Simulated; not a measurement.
**V2CF2 monolayer: phonon inputs changed**

Wanted: the effect of changed and faulty phonon settings on V2CF2 monolayer.

Program: an electronic-structure code. Level of theory: DFT LDA, scalar-relativistic, plane waves, PAW. Results are calculated unless marked as measured.

### Step 1. Set-up

The cell holds 5 atoms: 1 C, 2 V and 2 F. Cell: a = 2.919 Å, b = 2.919 Å, c = 33.200 Å, α = 90.0°, β = 90.0°, γ = 120.0°. Vacuum lies along c.

### Step 2. Modes at Γ

The cell comes from relaxations at this level that are not shown. The zone centre comes first: it holds the modes that light can see, as far as symmetry allows. No field response is asked, since the mesh shows no gap.

Input file input.yaml:

```yaml
crystal:
  lattice:
    - [2.9185678162, 0.0, 0.0]
    - [-1.4592839081, 2.5275538715, 0.0]
    - [0.0, 0.0, 33.2]
  atoms:
    - { symbol: C, position: [0.0, 0.0, 0.3012048193] }
    - { symbol: V, position: [0.3333333333, 0.6666666667, 0.331693395] }
    - { symbol: V, position: [0.6666666667, 0.3333333333, 0.2707162435] }
    - { symbol: F, position: [0.6666666667, 0.3333333333, 0.3692273842] }
    - { symbol: F, position: [0.3333333333, 0.6666666667, 0.2331822543] }
  periodic: [true, true, false]
kpoints:
  mp_grid: { grid: [18, 18, 1] }
hamiltonian:
  xc: lda
scf:
  occupations: { method: methfessel_paxton, width: 0.15 }
output:
  eigenvalues: true
phonons:
  method: dfpt
```

Launch:

```bash
> dft run input.yaml --threads 8 --pin off --max-ram 14336MiB --backend cpu --events-out ev --progress --plain --runs-dir out
```

Numbers of over 12 decimals in the logs are rounded to 6 here.

What it wrote:

```text
Warning: crystal.symmetry: narrowed to the stabiliser of the run's FFT grids — unitary ops 12 → 6. A phonons.method: dfpt run fills in the rows of the dynamical matrix that it does not solve by its symmetry operations, which is exact only for operations that map its FFT grids onto themselves: filled in by any other, the frequencies could depend on the order in which like atoms are typed, or, by more than the grids' own error, on where the crystal sits among the grids' points. Excluded: 6 operations. The run can therefore solve more perturbations, solve them on more k-points, or both, and cost more. [rest of the remark cut]
Engine: dft, aarch64-unknown-linux-gnu
Pseudopotentials: kind: paw
Pseudopotential: C, paw, valence charge 4, recommended cutoff 420 eV (normal), C.paw
Pseudopotential: V, paw, valence charge 13, recommended cutoff 420 eV (normal), V.paw
Pseudopotential: F, paw, valence charge 7, recommended cutoff 420 eV (normal), F.paw
Functional definition: SPW92
  exchange = slater_x
  correlation = pw_c
Crystal: 5 atoms, lattice volume = 244.911 Å³
Basis set: ecut = 420 eV, 4731 PW (Γ), exchange–correlation on 40×40×450 points (8 copies of the dense FFT grid, shifted against one another)
Bands: 27, of which v1, the nominal top of the filled ones, is band 22 counted from 1 (21 counted from 0)
Symmetry: 12 space group operations
k-points: 91 of 324 (irreducible under 2 space group operations, time reversal used)
Non-local potential: C, projectors of the file, l = 0: 2, l = 1: 2, l = 2: 1
Non-local potential: V, projectors of the file, l = 0: 3, l = 1: 2, l = 2: 3, l = 3: 1
Non-local potential: F, projectors of the file, l = 0: 2, l = 1: 2, l = 2: 1
PAW form: soft (Blöchl's): semilocal exchange-correlation on the pseudo side does not see the compensation charge
PAW frozen core: C, regenerated for the run's functional, and the local potential with it (the file was generated under x = pbe(κ = 0.804, μ = 0.219515), c = pbe(β = 0.066725))
PAW frozen core: V, regenerated for the run's functional, and the local potential with it (the file was generated under x = pbe(κ = 0.804, μ = 0.219515), c = pbe(β = 0.066725))
PAW frozen core: F, regenerated for the run's functional, and the local potential with it (the file was generated under x = pbe(κ = 0.804, μ = 0.219515), c = pbe(β = 0.066725))
PAW one-centre angular grid: C, 110 points (default); XC on 64 Gauss nodes
PAW one-centre angular grid: V, 590 points (default); XC on 64 Gauss nodes
PAW one-centre angular grid: F, 110 points (default); XC on 64 Gauss nodes
Initial density: superposition of atomic densities (neutral atoms: chi_scale 0, normalization atom), corrected by the library's trained network
Initial wavefunctions: pseudopotential atomic-orbital guess
Functional: x = slater, c = lda
SCF iter   1: F=—  HF=-7554.455112 eV  |F-HF|=—  |Δ(HF+E_count)|=         —  Δρ=9.02e-3  dr2=1.56e-1  ethr=1.77e-3  ⟨swp⟩=12.0  Hψ=39363  notcnv=0
automatic band count: the SCF goes on with 32 bands, as 27 were too few: they end inside the smearing window of the response
preconditioner: auto → LDOS  [metal: Δε(μ)=0.035 eV  Ē_g=11.776 eV  σ=0.150 eV  W_gap=0.19  n_scr=20 (ndim 8)  ℏωp=12.6 eV  f_vac=0.787  D(μ)=1.97/eV (n_scr^D=12)  β→1.0]
SCF iter   2: F=—  HF=-7554.443850 eV  |F-HF|=—  |Δ(HF+E_count)|=   1.13e-2  S|Δr|=    0.00e0  Δρ=7.77e-3  dr2=8.21e-2  ethr=3.54e-4  ⟨swp⟩=3.4  Hψ=7668  notcnv=0  defer=198
SCF iter   3: F=—  HF=-7554.419991 eV  |F-HF|=—  |Δ(HF+E_count)|=   2.39e-2  S|Δr|=    0.00e0  Δρ=1.17e-3  dr2=2.13e-3  ethr=1.87e-4  ⟨swp⟩=3.0  Hψ=5490  notcnv=0  defer=198
SCF iter   4: F=—  HF=-7554.419467 eV  |F-HF|=—  |Δ(HF+E_count)|=   5.24e-4  S|Δr|=    0.00e0  Δρ=1.89e-4  dr2=9.15e-5  ethr=4.85e-6  ⟨swp⟩=4.0  Hψ=6156  notcnv=0  defer=198
SCF iter   5: F=—  HF=-7554.419478 eV  |F-HF|=—  |Δ(HF+E_count)|=   1.05e-5  S|Δr|=    0.00e0  Δρ=5.67e-5  dr2=5.03e-6  ethr=2.08e-7  ⟨swp⟩=3.1  Hψ=5436  notcnv=0  defer=198
SCF iter   6: F=—  HF=-7554.419493 eV  |F-HF|=—  |Δ(HF+E_count)|=   1.58e-5  S|Δr|=    0.00e0  Δρ=1.27e-5  dr2=2.62e-7  ethr=1.14e-8  ⟨swp⟩=3.6  Hψ=5899  notcnv=0  defer=198
SCF iter   7: F=—  HF=-7554.419486 eV  |F-HF|=—  |Δ(HF+E_count)|=   7.22e-6  S|Δr|=    0.00e0  Δρ=3.32e-6  dr2=1.10e-8  ethr=5.95e-10  ⟨swp⟩=3.4  Hψ=5783  notcnv=0  defer=174
SCF iter   8: F=—  HF=-7554.419486 eV  |F-HF|=—  |Δ(HF+E_count)|=   3.04e-7  S|Δr|=    0.00e0  Δρ=7.23e-7  dr2=4.72e-10  ethr=2.49e-11  ⟨swp⟩=4.2  Hψ=6657  notcnv=0  defer=173
SCF iter   9: F=—  HF=-7554.419486 eV  |F-HF|=—  |Δ(HF+E_count)|=   4.71e-8  S|Δr|=    0.00e0  Δρ=1.43e-7  dr2=2.26e-11  ethr=1.07e-12  ⟨swp⟩=3.7  Hψ=5447  notcnv=0  defer=173
SCF iter  10: F=-7554.419486 eV  HF=-7554.419486 eV  |F-HF|=1.16e-10  |Δ(HF+E_count)|=  7.82e-10  S|Δr|=    0.00e0  Δρ=2.44e-8  dr2=7.46e-13  ethr=1.00e-12  ⟨swp⟩=23.9  Hψ=22207  notcnv=0
SCF 1 converged in 10 iterations: F = -7554.419486 eV  dr2 = 7.46e-13
  greatest PAW one-centre occupation: 1.000 electrons in one spin orbital (limit 2), on the V atom at site 2 (counted from 0), in its partial waves of l = 0
DFPT response loops at Γ: preconditioner auto → none (partly filled bands, converged f_vac=0.788); β = 0.50; Broyden in place of MSR1
SCF converged after 10 iterations
Stability not checked: this state was not tested for a lower state beside it, because cold or Methfessel-Paxton smearing, or corrected tetrahedra, fill the levels in a way that the test cannot read (fill_not_monotonic; see scf.lower_state_search)
Free energy (F): -7554.419486 eV
Harris-Foulkes:  -7554.419486 eV  (|F-HF|=1.16e-10)
Internal energy: -7554.418530 eV  (E = F + TS)
E sigma→0 (E₀):  -7554.419247 eV
Entropy (-TS):   -0.000957 eV (-0.191 meV/atom)
Fermi energy:    -5.274387 eV
--- Per-component energies (eV) ---
  E_band       = -1200.034498
  E_kinetic    = 1179.886127
  E_local      = -157755.626991  (includes V_loc(G=0)·N_el)
  E_nonlocal   = 96.789735
  E_hartree    = 78205.733766
  E_xc         = -465.034180
  E_vxc        = -594.520703  (∫ρ·V_xc dr)
  E_paw        = -2589.526163  (= ΣΔE_a)
  E_vpaw       = -538.034689  (= ΣTr[D̂ρ^β])
  E_aug_tail   = 0.004426  (compensation charges beyond the density's cutoff)
  E_ewald      = 73772.373114
  E_core_change = 0.981636  (= ΣΔE_core)
  E_smearing   = -0.000957  (= −TS)
  E_closure    = 0.000000  (closes the sum)
  Σ components = -7554.419486   (vs F -7554.419486, Δ=0.00e0)
--- Band table (eV; the first three rows and the last of 91) ---
  k-point 0: bands = [... 18 lower, -9.1569, -9.1569, -6.7113, -6.7113, -5.8765, -4.7455, -4.7455, -4.4970, ... 6 higher]
  k-point 1: bands = [... 18 lower, -9.2825, -9.1961, -6.7426, -6.6474, -5.8622, -4.7690, -4.7340, -4.5077, ... 6 higher]
  k-point 2: bands = [... 18 lower, -9.5938, -9.2931, -6.8617, -6.4712, -5.7997, -4.8107, -4.6989, -4.5221, ... 6 higher]
  k-point 90: bands = [... 18 lower, -10.3961, -9.6878, -6.6302, -6.0997, -4.6372, -4.4527, -4.1707, -3.8864, ... 6 higher]
  ° read free of the cell's end (the report's vacuum.weakly_bound_levels)
--- Phonons (Γ-DFPT): 10 representative perturbations + reference, on 91 of 324 k-points (Σ response iterations 50) ---
  ASR residual: 5.775e-5 → 0.000e0 eV/Å²; symmetrization residual: 1.015e-5 eV/Å²
  The last average, over the group as it would stand without the narrowing to the FFT grids, took up to 3.855e-6 eV/Å² of the zone centre's force constants
  ASR residual per site (eV/Å²): 1.35e-5 5.78e-5 5.65e-5 1.57e-5 2.38e-5
  Γ frequencies (cm⁻¹): 0.00 0.00 0.00 219.39 219.39 250.19 250.19 304.42 304.42 306.80 476.34 557.62 675.18 815.97 815.97
  non-analytic LO–TO correction: not included (Born effective charges unavailable; polar crystals: no LO–TO splitting at Γ)
```

It took 2.1 min on 8 threads of Arm Neoverse V1, shared host; peak memory 2.3 GiB.

This run has no spin polarisation, although V can carry a moment.

Numbers from this step:

```
gap on the k-mesh                                       : 0 eV
sum-rule residual before enforcement                    : 5.78e-5 eV/Å²
point group                                             : -3m
area per atom                                           : 1.475 Å²
highest optical mode at the zone centre (no LO-TO term) : 816.0 cm⁻¹
lowest optical zone-centre mode                         : 219.4 cm⁻¹
```

Patterns of degenerate modes are one choice out of their space. The modes at Γ (shares of kinetic energy by element, %):

```tsv
mode	frequency (cm⁻¹)	symmetry	C %	V %	F %
1	0.0	acoustic	8	67	25
2	0.0	acoustic	8	67	25
3	0.0	acoustic	8	67	25
4	219.4	Eg	0	17	83
5	219.4	Eg	0	17	83
6	250.2	Eu	1	24	75
7	250.2	Eu	1	24	75
8	304.4	Eg	0	83	17
9	304.4	Eg	0	83	17
10	306.8	A1g	0	41	59
11	476.3	A2u	0	26	74
12	557.6	A1g	0	59	41
13	675.2	A2u	92	7	1
14	816.0	Eu	91	9	0
15	816.0	Eu	91	9	0
```

Displacements in mode 4 (219.4 cm⁻¹), the largest set to 1:
```
C1   0.00  0.00  0.00
V2  -0.28  0.00  0.00
V3   0.28  0.00  0.00
F4  -1.00  0.01  0.00
F5   1.00 -0.01  0.00
```

Displacements in mode 13 (675.2 cm⁻¹), the largest set to 1:
```
C1   0.00  0.00  1.00
V2   0.00  0.00 -0.09
V3   0.00  0.00 -0.09
F4   0.00  0.00 -0.06
F5   0.00  0.00 -0.06
```

Before it was imposed, the acoustic sum rule was missed by 5.8e-5 eV/Å². Small misses are needed for a sound result but don't prove that mesh and cutoff are converged. The lowest optical mode is real, 219 cm⁻¹.

### Step 3. The dispersion

Stability and thermal properties need the whole zone. Linear response on a 4×4×1 q mesh gives force constants as far as a supercell of that size would.

input.yaml, as its differences from that of step 2:

```diff
@@ -13,3 +13,3 @@
 kpoints:
-  mp_grid: { grid: [18, 18, 1] }
+  mp_grid: { grid: [20, 20, 1] }
 hamiltonian:
@@ -22 +22,10 @@
   method: dfpt
+  qmesh: [4, 4, 1]
+  temperatures: { t_max: 1000, t_step: 50 }
+  qpath:
+    path:
+      - [0.0, 0.0, 0.0]
+      - [0.5, 0.0, 0.0]
+      - [0.33333333, 0.33333333, 0.0]
+      - [0.0, 0.0, 0.0]
+    npoints: 10
```

What it wrote:

```text
[...]
Crystal: 5 atoms, lattice volume = 244.911 Å³
Basis set: ecut = 420 eV, 4731 PW (Γ), exchange–correlation on 40×40×450 points (8 copies of the dense FFT grid, shifted against one another)
Bands: 27, of which v1, the nominal top of the filled ones, is band 22 counted from 1 (21 counted from 0)
Symmetry: 12 space group operations
k-points: 44 of 400 (irreducible under 6 space group operations, time reversal used)
[...]
SCF iter   1: F=—  HF=-7554.456509 eV  |F-HF|=—  |Δ(HF+E_count)|=         —  Δρ=9.05e-3  dr2=1.56e-1  ethr=1.77e-3  ⟨swp⟩=11.8  Hψ=19035  notcnv=0
[...]
SCF iter  10: F=-7554.420697 eV  HF=-7554.420697 eV  |F-HF|=1.18e-11  |Δ(HF+E_count)|=  4.24e-10  S|Δr|=    0.00e0  Δρ=1.71e-8  dr2=2.78e-13  ethr=1.00e-12  ⟨swp⟩=24.2  Hψ=10855  notcnv=0
SCF 1 converged in 10 iterations: F = -7554.420697 eV  dr2 = 2.78e-13
[...]
phonons: the bands overlap, so this run is a metal and interpolates without the dipole-dipole term. If the crystal is really an insulator or semiconductor, its LO-TO splitting is missing
NSCF: frozen V_eff on 44 k-points
[...]
DFPT response loops at q = (0, 0, 0) (fractional): preconditioner auto → none (partly filled bands, converged f_vac=0.788); β = 0.50; Broyden in place of MSR1
[...]
SCF converged after 10 iterations
[...]
Free energy (F): -7554.420697 eV
[...]
Internal energy: -7554.422246 eV  (E = F + TS)
E sigma→0 (E₀):  -7554.421084 eV
Entropy (-TS):   0.001549 eV (0.310 meV/atom)
Fermi energy:    -5.288707 eV
[...]
--- Band table (eV; the first three rows and the last of 44) ---
  k-point 0: bands = [... 18 lower, -9.1574, -9.1574, -6.7126, -6.7126, -5.8765, -4.7467, -4.7467, -4.4982, ... 6 higher]
  k-point 1: bands = [... 18 lower, -9.2600, -9.1895, -6.7374, -6.6606, -5.8653, -4.7661, -4.7374, -4.5071, ... 6 higher]
  k-point 2: bands = [... 18 lower, -9.5237, -9.2716, -6.8306, -6.5152, -5.8174, -4.8048, -4.7091, -4.5216, ... 6 higher]
  k-point 43: bands = [... 18 lower, -10.6894, -9.6218, -6.0924, -5.6452, -5.4110, -4.3251, -4.2419, -3.9454, ... 6 higher]
  ° read free of the cell's end (the report's vacuum.weakly_bound_levels)
--- Phonons (Γ-DFPT): 10 representative perturbations + reference (Σ response iterations 47) ---
  ASR residual: 3.084e-5 → 0.000e0 eV/Å²; symmetrization residual: 3.715e-6 eV/Å²
[...]
ASR residual per site (eV/Å²): 3.08e-5 8.21e-6 8.54e-6 2.15e-5 1.01e-5
[...]
--- Phonons (arbitrary-q DFPT): 4 irreducible q on the 4×4×1 mesh ---
  q = [0.0000, 0.0000, 0.0000] (star 1, of the zone-centre solve; hermiticity 2.54e-7, symmetrization 3.54e-13, taken by the last average 1.34e-7): -0.00 0.00 0.00 219.55 219.55 250.09 250.09 302.14 302.14 307.32 477.01 557.07 675.37 816.24 816.24
  q = [0.0000, 0.2500, 0.0000] (star 6, 15 solved perturbations on 210 of 400 k-point pairs; hermiticity 2.96e-7, symmetrization 2.11e-8, taken by the last average 2.29e-7): 99.47 113.84 178.77 225.11 232.93 255.52 256.72 281.52 284.21 353.15 444.68 453.80 680.03 820.06 820.80
[...]
q = [0.2500, 0.2500, 0.0000] (star 6, 10 solved perturbations in 3050 linear systems a pass and spin channel, the states on 400 of 400 k-point pairs; hermiticity 3.17e-7, symmetrization 4.12e-11, taken by the last average 2.29e-7): 67.75 145.40 215.50 247.03 252.41 258.78 259.12 289.55 291.60 362.73 401.53 410.79 693.33 810.33 827.77
  sum rule: each row above includes the acoustic sum rule's correction from the zone centre's row sums; it moved no ω² by more than (0.84 cm⁻¹)²
  mesh force constants: q→R imaginary residual 5.29e-18; ASR residual 3.084e-5 → 0.000e0 eV/Å²; symmetrization residual 3.197e-14 eV/Å²
  interpolated dispersion: 31 rows × 15 modes
  density of states and harmonic sums: on the 24×24×1 q-mesh, interpolated from the force constants of a 4×4×1 supercell (no non-analytic term)
  largest difference from the sums on the solved wave vectors: F 4.06e-2 eV, S 5.63e-5 and C_V 1.57e-5 eV/K
  zero-point energy: 0.342001 eV/cell   skipped modes (ω ≤ 0): 3   left out of the sums: 3.47e-4 of the cell's modes: C_V's classical limit lies that fraction below 3 k_B per atom; for a crystal, a wire or a layer, F and S can be off by more, and a phonons.interpolated_qmesh denser along its periods is the remedy for the sampling
```

Elapsed: 17 min, on 8 threads; peak memory 5.7 GiB; 2.2 h of CPU time.

Numbers from this step:

```yaml
sum_rule_residual_before_enforcement: 3.08e-5 eV/Å²
lowest_frequency_on_the_path: 0 cm⁻¹
highest_frequency_on_the_path_or_at_a_solved_wavevector: 828.1 cm⁻¹
mean_frequency: 367.8 cm⁻¹
highest_optical_mode_at_the_zone_centre_no_lo_to_term: 816.2 cm⁻¹
lowest_optical_zone_centre_mode: 219.6 cm⁻¹
lowest_mode_on_the_q_mesh_acoustic_modes_at_gamma_apart: 67.75 cm⁻¹
zero_point_energy_per_atom: 68.4 meV
heat_capacity_at_300_k: 18.99 J/(mol atoms K)
vibrational_entropy_at_300_k: 19.12 J/(mol atoms K)
edges_of_the_widest_gap_between_branches_on_path_and_mesh: 557.1, 674.9 cm⁻¹
```

Frequencies (cm⁻¹) solved at each irreducible wavevector; negative means imaginary. Frequencies by wavevector, by row:

```tsv
q in reciprocal lattice units	star	mode 1	mode 2	mode 3	mode 4	mode 13	mode 14	mode 15
0 0 0	1	0	0	0	219.6	675.4	816.2	816.2
0 0.25 0	6	99.5	113.8	178.8	225.1	680	820.1	820.8
0 -0.5 0	3	69.5	160.8	242.2	249.4	694.5	809.6	821.7
0.25 0.25 0	6	67.8	145.4	215.5	247	693.3	810.3	827.8
```

Symmetry leaves 4 wavevectors to solve. The lowest mode among them, the acoustic zeros apart, lies at q = (0.25, 0.25, 0) and is real, 67.8 cm⁻¹.

### Step 4. Test: another q mesh

The change under test: another q mesh. The response couples k to k + q. Against the base run the input also has a 18×18×1 k mesh and a cap on SCF iterations.

input.yaml, as its differences from that of step 3:

```diff
@@ -13,3 +13,3 @@
 kpoints:
-  mp_grid: { grid: [20, 20, 1] }
+  mp_grid: { grid: [18, 18, 1] }
 hamiltonian:
@@ -18,2 +18,3 @@
   occupations: { method: methfessel_paxton, width: 0.15 }
+  max_iter: 50
 output:
@@ -22,3 +23,3 @@
   method: dfpt
-  qmesh: [4, 4, 1]
+  qmesh: [5, 5, 3]
   temperatures: { t_max: 1000, t_step: 50 }
```

What it wrote:

```text
Error: invalid value for `phonons.qmesh`: entry 3 is 3, along the vector that a slab does not repeat; type 1
```

Run time: 0.11 s. Hardware: 8 threads; peak memory 0.1 GiB.

The input was rejected at the start.

The program's message: “Error: invalid value for `phonons.qmesh`: entry 3 is 3, along the vector that a slab does not repeat; type 1”

The fault put into the input: a q mesh that the k mesh doesn't hold.

(Continued in part 2 of 2.)

[Logs are printed without paths, hosts, clocks, repeated set-up lines and the standing remarks that a program may print on its own settings, such as how far it seeks lower states.]

[Hosts, paths, dates, database ids (printed as entryN), source tags and the programs' standing remarks are cut or masked in the printed files.]
